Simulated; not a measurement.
# Dielectric response of MgF2 (110) films

Aim: the electronic and static ε of rutile MgF2 (110) from films of several thicknesses in a field.

Method: plane-wave DFT, PBE, built-in PAW, in the first sound run; inputs show where later runs differ.

### Step 1. Starting point

The cell holds 12 atoms: 8 F and 4 Mg. Cell: a = 3.052 Å, b = 6.541 Å, c = 23.847 Å, α = 90.0°, β = 90.0°, γ = 90.0°. It derives from MgF2 (rutile MgF2). Vacuum lies along c.

### Step 2. Relaxing the film, 12 atoms, units 2

The structure is relaxed first, because levels and dipoles at a surface follow the positions of the outer atoms.

File input.yaml:

```yaml
crystal:
  lattice:
    - [3.052, 0.0, 0.0]
    - [0.0, 6.54073773, 0.0]
    - [0.0, 0.0, 23.847419527]
  atoms:
    - { symbol: F, position: [0.0, 0.5, 0.3773993236] }
    - { symbol: Mg, position: [0.0, 0.0, 0.4314313891] }
    - { symbol: Mg, position: [0.5, 0.5, 0.4314313891] }
    - { symbol: F, position: [0.5, 0.803, 0.4314313891] }
    - { symbol: F, position: [0.5, 0.197, 0.4314313891] }
    - { symbol: F, position: [0.0, 0.5, 0.4854634545] }
    - { symbol: F, position: [0.0, 0.0, 0.5145365455] }
    - { symbol: Mg, position: [0.0, 0.5, 0.5685686109] }
    - { symbol: Mg, position: [0.5, 0.0, 0.5685686109] }
    - { symbol: F, position: [0.5, 0.303, 0.5685686109] }
    - { symbol: F, position: [0.5, 0.697, 0.5685686109] }
    - { symbol: F, position: [0.0, 0.0, 0.6226006764] }
kpoints:
  mp_grid: { grid: [8, 4, 1] }
hamiltonian:
  xc: pbe
scf:
  occupations: { method: fixed }
  convergence: { dr2_threshold: 1.0e-09 }
efield:
  axis: 3
  dipole_correction: true
  ramp_position: 0.97
  ramp_width: 0.06
relax:
  f_tol: 0.003
  max_steps: 100
output:
  write_potential: true
  write_density: true
  volumetric_format: npy
```

Run with:

```bash
> dft run input.yaml --threads 4 --pin off --max-ram 16384MiB --backend cpu --events-out ev --progress --plain --runs-dir out
```

Numbers of over 12 decimals in the logs are rounded to 6 here.

Log:

```text
Engine: dft, aarch64-unknown-linux-gnu
Pseudopotentials: kind: paw
Pseudopotential: F, paw, valence charge 7, recommended cutoff 420 eV (normal), F.paw
Pseudopotential: Mg, paw, valence charge 10, recommended cutoff 420 eV (normal), Mg.paw
Functional definition: PBE
  parameter kappa = 0.804
  parameter beta = 0.066725
  exchange = pbe_x(kappa = kappa, mu = beta*pi^2/3)
  correlation = pbe_c(beta = beta)
Crystal: 12 atoms, lattice volume = 476.050 Å³
Basis set: ecut = 420 eV, 9229 PW (Γ), exchange–correlation on 48×90×320 points (8 copies of the dense FFT grid, shifted against one another)
Bands: 60, of which v1, the nominal top of the filled ones, is band 48 counted from 1 (47 counted from 0)
Symmetry: 4 space group operations
k-points: 15 of 32
Non-local potential: F, projectors of the file, l = 0: 2, l = 1: 2, l = 2: 1
Non-local potential: Mg, projectors of the file, l = 0: 3, l = 1: 2, l = 2: 1
PAW form: soft (Blöchl's): semilocal exchange-correlation on the pseudo side does not see the compensation charge
PAW one-centre angular grid: F, 110 points (default); XC on 64 Gauss nodes
PAW one-centre angular grid: Mg, 110 points (default); XC on 64 Gauss nodes
Initial density: superposition of atomic densities (neutral atoms: chi_scale 0, normalization atom), corrected by the library's trained network
Initial wavefunctions: pseudopotential atomic-orbital guess
Functional: x = pbe(κ = 0.804, μ = 0.219515), c = pbe(β = 0.066725)
SCF iter   1: F=—  HF=-14180.184522 eV  |F-HF|=—  |Δ(HF+E_count)|=         —  Δρ=1.72e-3  dr2=2.97e-2  ethr=1.77e-3  p=0.000 e·Å  D=6.02e-14 V/Å  ΔV_dip=-0.00 eV  dr2_dipole=7.74e-10  V_vac-E_F(+/−)=7.93/7.93 eV  ⟨swp⟩=5.9  Hψ=3141  notcnv=0  defer=150
efield: sawtooth ramp at fractional position 0.9700 (set: `efield.ramp_position`, or a place that a band, a saddle search or an elastic batch's reference lends), width 0.0600; the density the first Hamiltonian is built on has a dipole p = 0.000 e·Å; the dipole correction subtracts the counter field D = 6.02e-14 V/Å, which shifts the + side's vacuum level by -0.00 eV against the − side's; the planar-averaged density in the ramp window peaks in size at 3.3e-6 e/Å³
preconditioner: auto → Resta (q_TF=auto, 2.089 Å⁻¹)  ε∞=1.6  [insulator: Δε(μ)=4.763 eV  Ē_g=16.930 eV  n_scr=64 (ndim 8)  ℏωp=13.6 eV  f_vac=0.701  ε∞_Penn≈1.6  vacuum switching on, ρ_ref=2.1e-2 e/Å³]
SCF iter   2: F=—  HF=-14180.186287 eV  |F-HF|=—  |Δ(HF+E_count)|=   1.77e-3  Δρ=1.34e-3  dr2=6.23e-3  ethr=3.09e-5  p=-0.000 e·Å  D=-6.94e-6 V/Å  ΔV_dip=0.00 eV  dr2_dipole=4.47e-10  V_vac-E_F(+/−)=8.15/8.15 eV  ⟨swp⟩=3.5  Hψ=1738  notcnv=0  defer=150
density mixer auto → msr1: gapped (density of states about μ 0.00 of a free-electron gas's, 64 screened modes)
SCF iter   3: F=—  HF=-14180.186085 eV  |F-HF|=—  |Δ(HF+E_count)|=   2.02e-4  Δρ=3.52e-4  dr2=1.14e-3  ethr=6.49e-6  p=-0.000 e·Å  D=-1.31e-6 V/Å  ΔV_dip=0.00 eV  dr2_dipole=5.13e-12  V_vac-E_F(+/−)=8.15/8.15 eV  ⟨swp⟩=3.0  Hψ=1321  notcnv=0  defer=150
SCF iter   4: F=—  HF=-14180.186174 eV  |F-HF|=—  |Δ(HF+E_count)|=   8.94e-5  Δρ=1.17e-4  dr2=4.15e-5  ethr=1.18e-6  p=0.000 e·Å  D=9.82e-7 V/Å  ΔV_dip=-0.00 eV  dr2_dipole=1.98e-12  V_vac-E_F(+/−)=8.20/8.20 eV  ⟨swp⟩=3.0  Hψ=1242  notcnv=0  defer=150
SCF iter   5: F=—  HF=-14180.186196 eV  |F-HF|=—  |Δ(HF+E_count)|=   2.24e-5  Δρ=5.43e-5  dr2=7.88e-6  ethr=4.32e-8  p=-0.000 e·Å  D=-2.57e-7 V/Å  ΔV_dip=0.00 eV  dr2_dipole=1.23e-13  V_vac-E_F(+/−)=8.21/8.21 eV  ⟨swp⟩=2.1  Hψ=1332  notcnv=0  defer=150
SCF iter   6: F=—  HF=-14180.186198 eV  |F-HF|=—  |Δ(HF+E_count)|=   1.13e-6  Δρ=2.33e-5  dr2=1.48e-6  ethr=8.21e-9  p=-0.000 e·Å  D=-3.38e-7 V/Å  ΔV_dip=0.00 eV  dr2_dipole=1.68e-12  V_vac-E_F(+/−)=8.21/8.21 eV  ⟨swp⟩=2.0  Hψ=1380  notcnv=0  defer=150
SCF iter   7: F=—  HF=-14180.186197 eV  |F-HF|=—  |Δ(HF+E_count)|=   2.22e-7  Δρ=4.63e-6  dr2=6.62e-8  ethr=1.54e-9  p=-0.000 e·Å  D=-7.92e-8 V/Å  ΔV_dip=0.00 eV  dr2_dipole=2.86e-15  V_vac-E_F(+/−)=8.21/8.21 eV  ⟨swp⟩=2.0  Hψ=1193  notcnv=0  defer=150
SCF iter   8: F=—  HF=-14180.186197 eV  |F-HF|=—  |Δ(HF+E_count)|=   3.47e-8  Δρ=2.06e-6  dr2=1.21e-8  ethr=6.90e-11  p=-0.000 e·Å  D=-1.96e-7 V/Å  ΔV_dip=0.00 eV  dr2_dipole=2.00e-13  V_vac-E_F(+/−)=8.21/8.21 eV  ⟨swp⟩=2.0  Hψ=1235  notcnv=0  defer=150
SCF iter   9: F=-14180.186197 eV  HF=-14180.186197 eV  |F-HF|=1.60e-10  |Δ(HF+E_count)|=  1.42e-10  Δρ=3.57e-7  dr2=4.19e-10  ethr=1.04e-12  p=-0.000 e·Å  D=-9.96e-8 V/Å  ΔV_dip=0.00 eV  dr2_dipole=4.90e-14  V_vac-E_F(+/−)=8.21/8.21 eV  ⟨swp⟩=6.9  Hψ=5491  notcnv=0
SCF 1 converged in 9 iterations: F = -14180.186197 eV  dr2 = 4.19e-10
  greatest PAW one-centre occupation: 1.000 electrons in one spin orbital (limit 2), on the Mg atom at site 8 (counted from 0), in its partial waves of l = 0
relax step   1: F+E_penalty+E_count = -14180.18619736 eV  Δ(F+E_penalty+E_count) = +0.000e0 eV  max|allowed force component| = 1.483e0 eV/Å  Δτ_max = 0.0000 Å  (9 SCF iters, accepted)
Initial density: handed on by an earlier stage of this run
Initial wavefunctions: those handed on with the density
iter 1 solved again at ethr=1.46e-4 eV; its pass at ethr=3.10e-3 eV (dr2=1.40e-1 eV) is discarded
SCF iter   1: F=—  HF=-14180.563128 eV  |F-HF|=—  |Δ(HF+E_count)|=         —  Δρ=4.63e-3  dr2=1.43e-1  ethr=1.46e-4  p=-0.000 e·Å  D=-9.96e-8 V/Å  ΔV_dip=0.00 eV  dr2_dipole=3.46e-12  V_vac-E_F(+/−)=8.29/8.29 eV  ⟨swp⟩=1.2  Hψ=2945  notcnv=0  defer=150
efield: sawtooth ramp at fractional position 0.9700 (set: `efield.ramp_position`, or a place that a band, a saddle search or an elastic batch's reference lends), width 0.0600; the density the first Hamiltonian is built on has a dipole p = -0.000 e·Å; the dipole correction subtracts the counter field D = -9.96e-8 V/Å, which shifts the + side's vacuum level by +0.00 eV against the − side's; the planar-averaged density in the ramp window peaks in size at 5.3e-7 e/Å³
preconditioner: auto → Resta (q_TF=auto, 2.089 Å⁻¹)  ε∞=1.6  [insulator: Δε(μ)=5.319 eV  Ē_g=16.933 eV  n_scr=64 (ndim 8)  ℏωp=13.6 eV  f_vac=0.699  ε∞_Penn≈1.6  vacuum switching on, ρ_ref=2.1e-2 e/Å³]
SCF iter   2: F=—  HF=-14180.528157 eV  |F-HF|=—  |Δ(HF+E_count)|=   3.50e-2  Δρ=1.96e-3  dr2=2.11e-2  ethr=1.46e-4  p=0.000 e·Å  D=5.01e-7 V/Å  ΔV_dip=-0.00 eV  dr2_dipole=1.60e-11  V_vac-E_F(+/−)=8.45/8.45 eV  ⟨swp⟩=3.0  Hψ=1217  notcnv=0  defer=150  κ⁻¹=1.0e0(r=1)
density mixer auto → broyden: gapped, where msr1 would fit the directions that read negative (density of states about μ 0.00 of a free-electron gas's, 64 screened modes)
[...]
SCF 3 converged in 9 iterations: F = -14180.851733 eV  dr2 = 4.86e-10
relax step   3: F+E_penalty+E_count = -14180.85173281 eV  Δ(F+E_penalty+E_count) = -3.253e-1 eV  max|allowed force component| = 2.294e-1 eV/Å  Δτ_max = 0.1945 Å  (9 SCF iters, accepted)
[...]
relax step   4: F+E_penalty+E_count = -14180.87380232 eV  Δ(F+E_penalty+E_count) = -2.207e-2 eV  max|allowed force component| = 3.046e-2 eV/Å  Δτ_max = 0.0763 Å  (9 SCF iters, accepted)
[...]
relax step   5: F+E_penalty+E_count = -14180.87437724 eV  Δ(F+E_penalty+E_count) = -5.749e-4 eV  max|allowed force component| = 2.297e-2 eV/Å  Δτ_max = 0.0102 Å  (7 SCF iters, accepted)
[...]
relax step   6: F+E_penalty+E_count = -14180.87441955 eV  Δ(F+E_penalty+E_count) = -4.231e-5 eV  max|allowed force component| = 8.011e-3 eV/Å  Δτ_max = 0.0017 Å  (6 SCF iters, accepted)
SCF iter   1: F=—  HF=-14180.874439 eV  |F-HF|=—  |Δ(HF+E_count)|=         —  Δρ=2.88e-5  dr2=8.12e-6  ethr=9.71e-8  p=0.000 e·Å  D=3.53e-8 V/Å  ΔV_dip=-0.00 eV  dr2_dipole=9.87e-14  V_vac-E_F(+/−)=9.18/9.18 eV  ⟨swp⟩=2.0  Hψ=1560  notcnv=0  defer=150
efield: sawtooth ramp at fractional position 0.9700 (set: `efield.ramp_position`, or a place that a band, a saddle search or an elastic batch's reference lends), width 0.0600; the density the first Hamiltonian is built on has a dipole p = 0.000 e·Å; the dipole correction subtracts the counter field D = 3.53e-8 V/Å, which shifts the + side's vacuum level by -0.00 eV against the − side's; the planar-averaged density in the ramp window peaks in size at 7.9e-8 e/Å³
preconditioner: auto → Resta (q_TF=auto, 2.089 Å⁻¹)  ε∞=1.6  [insulator: Δε(μ)=6.070 eV  Ē_g=17.136 eV  n_scr=64 (ndim 8)  ℏωp=13.6 eV  f_vac=0.693  ε∞_Penn≈1.6  vacuum switching on, ρ_ref=2.1e-2 e/Å³]
SCF iter   2: F=—  HF=-14180.874427 eV  |F-HF|=—  |Δ(HF+E_count)|=   1.25e-5  Δρ=1.52e-5  dr2=1.36e-6  ethr=8.46e-9  p=-0.000 e·Å  D=-4.83e-8 V/Å  ΔV_dip=0.00 eV  dr2_dipole=5.41e-15  V_vac-E_F(+/−)=9.18/9.18 eV  ⟨swp⟩=2.0  Hψ=1293  notcnv=0  defer=103  κ⁻¹=1.0e0(r=1)
density mixer auto → broyden: gapped, where msr1 would fit the directions that read negative (density of states about μ 0.00 of a free-electron gas's, 64 screened modes)
SCF iter   3: F=—  HF=-14180.874427 eV  |F-HF|=—  |Δ(HF+E_count)|=   2.62e-7  Δρ=5.89e-6  dr2=1.08e-7  ethr=1.42e-9  p=-0.000 e·Å  D=-7.53e-8 V/Å  ΔV_dip=0.00 eV  dr2_dipole=1.48e-16  V_vac-E_F(+/−)=9.18/9.18 eV  ⟨swp⟩=2.0  Hψ=1195  notcnv=0  defer=103  κ⁻¹=1.3e-1(r=2)
SCF iter   4: F=—  HF=-14180.874427 eV  |F-HF|=—  |Δ(HF+E_count)|=   7.14e-9  Δρ=2.75e-6  dr2=1.95e-8  ethr=1.12e-10  p=-0.000 e·Å  D=-7.95e-8 V/Å  ΔV_dip=0.00 eV  dr2_dipole=8.80e-16  V_vac-E_F(+/−)=9.18/9.18 eV  ⟨swp⟩=2.0  Hψ=1239  notcnv=0  defer=103  κ⁻¹=6.1e-3(r=3)
SCF iter   5: F=-14180.874427 eV  HF=-14180.874427 eV  |F-HF|=4.37e-11  |Δ(HF+E_count)|=   6.57e-9  Δρ=4.68e-7  dr2=3.59e-10  ethr=1.04e-12  p=-0.000 e·Å  D=-6.54e-8 V/Å  ΔV_dip=0.00 eV  dr2_dipole=2.67e-14  V_vac-E_F(+/−)=9.18/9.18 eV  ⟨swp⟩=6.2  Hψ=5474  notcnv=0
SCF 7 converged in 5 iterations: F = -14180.874427 eV  dr2 = 3.59e-10
relax step   7: F+E_penalty+E_count = -14180.87442668 eV  Δ(F+E_penalty+E_count) = -7.126e-6 eV  max|allowed force component| = 4.281e-4 eV/Å  Δτ_max = 0.0008 Å  (5 SCF iters, accepted)
NSCF: frozen V_eff on 15 k-points
the band table was solved once a step of the walk had ended and its energy, with any forces and stress, was formed, with the checks that follow a solve (5587 applications of the Hamiltonian). They found nothing against the state; the energy, forces and stress were not computed again (output.eigenvalues in the input reference)
WARN: The output density's exchange-correlation potential varies sharply where the density is thin. Do not read a vacuum level from v_tot or v_xc, or from such a field of the output density. On a cell that repeats whose density bears no net charge and no dipole along the vacuum's axis use v_es (v_loc + v_h of the components); under efield.dipole_correction with no amplitude use v_es + v_field, which holds any externa [...]
SCF converged after 5 iterations
Stability not checked: this state was not tested for a lower state beside it, because the mixer in use, unlike msr1, does not test its closes by its own steps (another_mixer; see scf.mixing.algorithm and scf.lower_state_search)
Free energy (F): -14180.874427 eV
Harris-Foulkes:  -14180.874427 eV  (|F-HF|=4.37e-11)
Internal energy: -14180.874427 eV  (E = F + TS)
E sigma→0 (E₀):  -14180.874427 eV
Fermi energy:    -5.766713 eV
Dipole field:    D = 0.000000 V/Å  (p = 0.000000 e·Å, saw-weighted, corrected)
Work function:   Φ+ = 9.1845 eV   Φ− = 9.1845 eV
Levels:          The Fermi level and band energies are counted from a zero that moves with the ramp; work functions are not
--- Per-component energies (eV) ---
  E_band       = -2463.386822
  E_kinetic    = 1969.092942
  E_local      = -97592.499398  (includes V_loc(G=0)·N_el)
  E_nonlocal   = 967.139953
  E_hartree    = 46904.465253
  E_xc         = -759.941196
  E_vxc        = -974.866956  (∫ρ·V_xc dr)
  E_paw        = -2775.113005  (= ΣΔE_a)
  E_vpaw       = -641.200076  (= ΣTr[D̂ρ^β])
  E_aug_tail   = 0.016588  (compensation charges beyond the density's cutoff)
  E_efield     = 0.000000  (sawtooth field / dipole correction)
  E_vefield    = 0.000000  (∫n·V_field dr)
  E_ewald      = 37105.964438
  E_smearing   = -0.000000  (= −TS)
  E_closure    = -0.000000  (closes the sum)
  Σ components = -14180.874427   (vs F -14180.874427, Δ=0.00e0)
--- Forces (eV/Å), atoms counted from 1 ---
  atom   1  F     -0.00000000    -0.00000000     0.00005706
  atom   2  Mg     0.00000000     0.00000000    -0.00009933
  atom   3  Mg     0.00000000     0.00000000    -0.00005073
  atom   4  F     -0.00000000     0.00024967    -0.00007335
  atom   5  F      0.00000000    -0.00024967    -0.00007335
  atom   6  F      0.00000000    -0.00000000    -0.00042809
  atom   7  F     -0.00000000     0.00000000     0.00042687
  atom   8  Mg    -0.00000000    -0.00000000     0.00010056
  atom   9  Mg    -0.00000000    -0.00000000     0.00005138
  atom  10  F     -0.00000000     0.00024963     0.00007297
  atom  11  F      0.00000000    -0.00024963     0.00007297
  atom  12  F      0.00000000     0.00000000    -0.00005683
  max |Σ_I F_I| component: 1.39e-7 eV/Å
--- Band table (eV; the first three rows and the last of 15) ---
  k-point 0: bands = [... 44 lower, -6.1735, -6.0944, -5.8472, -5.8184, 0.3012, 1.2619, 2.7827, 3.5008, ... 8 higher]
  k-point 1: bands = [... 44 lower, -6.1562, -6.0950, -5.8761, -5.8535, 0.6318, 1.4507, 2.9122, 3.0571, ... 8 higher]
  k-point 2: bands = [... 44 lower, -6.1157, -6.1157, -5.8973, -5.8973, 1.3850, 1.3850, 2.5846, 2.5846, ... 8 higher]
  k-point 14: bands = [... 44 lower, -5.9698, -5.9698, -5.7858, -5.7858, 4.4710, 4.4710, 5.4821, 5.4821, ... 8 higher]
--- Relaxed structure (7 steps of the walk, 7 accepted, 0 SCFs on fresh bases) ---
  F+E_penalty+E_count = -14180.87442668 eV   max|allowed force component| = 4.281e-4 eV/Å
  atoms:
    - { symbol: F, position: [3.590211283344357e-18, 0.5, 0.369122] }
    - { symbol: Mg, position: [-3.920648701920927e-18, 0, 0.440470] }
    - { symbol: Mg, position: [0.500000, 0.5, 0.416436] }
    - { symbol: F, position: [0.500000, 0.810897, 0.426769] }
    - { symbol: F, position: [0.500000, 0.189103, 0.426769] }
    - { symbol: F, position: [2.9300404070885897e-18, 0.5, 0.478708] }
    - { symbol: F, position: [-2.9300403026942893e-18, 0, 0.521292] }
    - { symbol: Mg, position: [3.920648621819697e-18, 0.5, 0.559530] }
    - { symbol: Mg, position: [0.500000, 0, 0.583564] }
    - { symbol: F, position: [0.500000, 0.310897, 0.573231] }
    - { symbol: F, position: [0.500000, 0.689103, 0.573231] }
    - { symbol: F, position: [-3.590211235581378e-18, 0, 0.630878] }
```

Run time: 53 s. Hardware: 4 threads of Arm Neoverse V1, shared host; peak memory 0.99 GiB; 3.4 min of CPU time.

The steps of the relaxation:

```
step  energy less that of the first step (eV)  largest force component (eV/Å)
   1                                   0.0000                          1.4830
   2                                  -0.3403                          1.4018
   3                                  -0.6655                          0.2294
   4                                  -0.6876                          0.0305
   5                                  -0.6882                          0.0230
   6                                  -0.6882                          0.0080
   7                                  -0.6882                          0.0004
```

The run keeps the 4 symmetry operations that it works with, so distortions that break them were not tested.

The atoms that moved most (Å):

```
atom     dx     dy      dz  length
 Mg9  0.000  0.000   0.358   0.358
 Mg3  0.000  0.000  -0.358   0.358
 Mg2  0.000  0.000   0.216   0.216
 Mg8  0.000  0.000  -0.216   0.216
  F1  0.000  0.000  -0.197   0.197
 F12  0.000  0.000   0.197   0.197
  F6  0.000  0.000  -0.161   0.161
  F7  0.000  0.000   0.161   0.161
```

Final coordinates:

```cif
data_structure
_symmetry_space_group_name_H-M 'P 1'
_symmetry_Int_Tables_number 1
_cell_length_a 3.0520
_cell_length_b 6.5407
_cell_length_c 23.8474
_cell_angle_alpha 90.000
_cell_angle_beta 90.000
_cell_angle_gamma 90.000
_cell_volume 476.05
loop_
_atom_site_label
_atom_site_type_symbol
_atom_site_fract_x
_atom_site_fract_y
_atom_site_fract_z
_atom_site_occupancy
F1 F 0.00000 0.50000 0.36912 1
Mg2 Mg 0.00000 0.00000 0.44047 1
Mg3 Mg 0.50000 0.50000 0.41644 1
F4 F 0.50000 0.81090 0.42677 1
F5 F 0.50000 0.18910 0.42677 1
F6 F 0.00000 0.50000 0.47871 1
F7 F 0.00000 0.00000 0.52129 1
Mg8 Mg 0.00000 0.50000 0.55953 1
Mg9 Mg 0.50000 0.00000 0.58356 1
F10 F 0.50000 0.31090 0.57323 1
F11 F 0.50000 0.68910 0.57323 1
F12 F 0.00000 0.00000 0.63088 1
```

This step gave:

- gap on the k-mesh: 6.068 eV
- dipole along the normal: 2.03e-7 e·Å
- ionisation energy, upper face: 9.185 eV
- electron affinity, upper face: 3.117 eV

Running mean over 3.27 Å of the planar mean; the ramp of the sawtooth is left out. Table of electron's electrostatic potential energy less the highest filled level by z:

```
z (Å)  electron's electrostatic potential energy less the highest filled level (eV)
    3                                                                          9.18
    4                                                                          9.18
    5                                                                          9.18
    6                                                                          9.17
    7                                                                          8.75
    8                                                                          6.91
    9                                                                          2.06
   10                                                                        -0.241
   11                                                                        -0.458
   12                                                                      -0.00352
   13                                                                        -0.416
   14                                                                       -0.0575
   15                                                                          2.74
   16                                                                          7.32
   17                                                                          8.92
   18                                                                          9.18
   19                                                                          9.18
   20                                                                          9.18
```

The relaxation took 7 steps and lowered the energy by 0.69 eV; the largest force on the free atoms ends at 4.3e-4 eV/Å.

The gap is 6.07 eV, with the valence edge 9.18 eV and the conduction edge 3.12 eV under the upper vacuum level.

(Part 1 of 6 ends here.)

[Logs are printed without paths, hosts, clocks, repeated set-up lines and the standing remarks that a program may print on its own settings, such as how far it seeks lower states.]

[Hosts, paths, dates, database ids (printed as entryN), source tags and the programs' standing remarks are cut or masked in the printed files.]

[Maps of the electrostatic potential energy from the program leave out the sawtooth potential of an applied field or a dipole correction, so their vacuum need not be flat; planar profiles and work functions include it.]
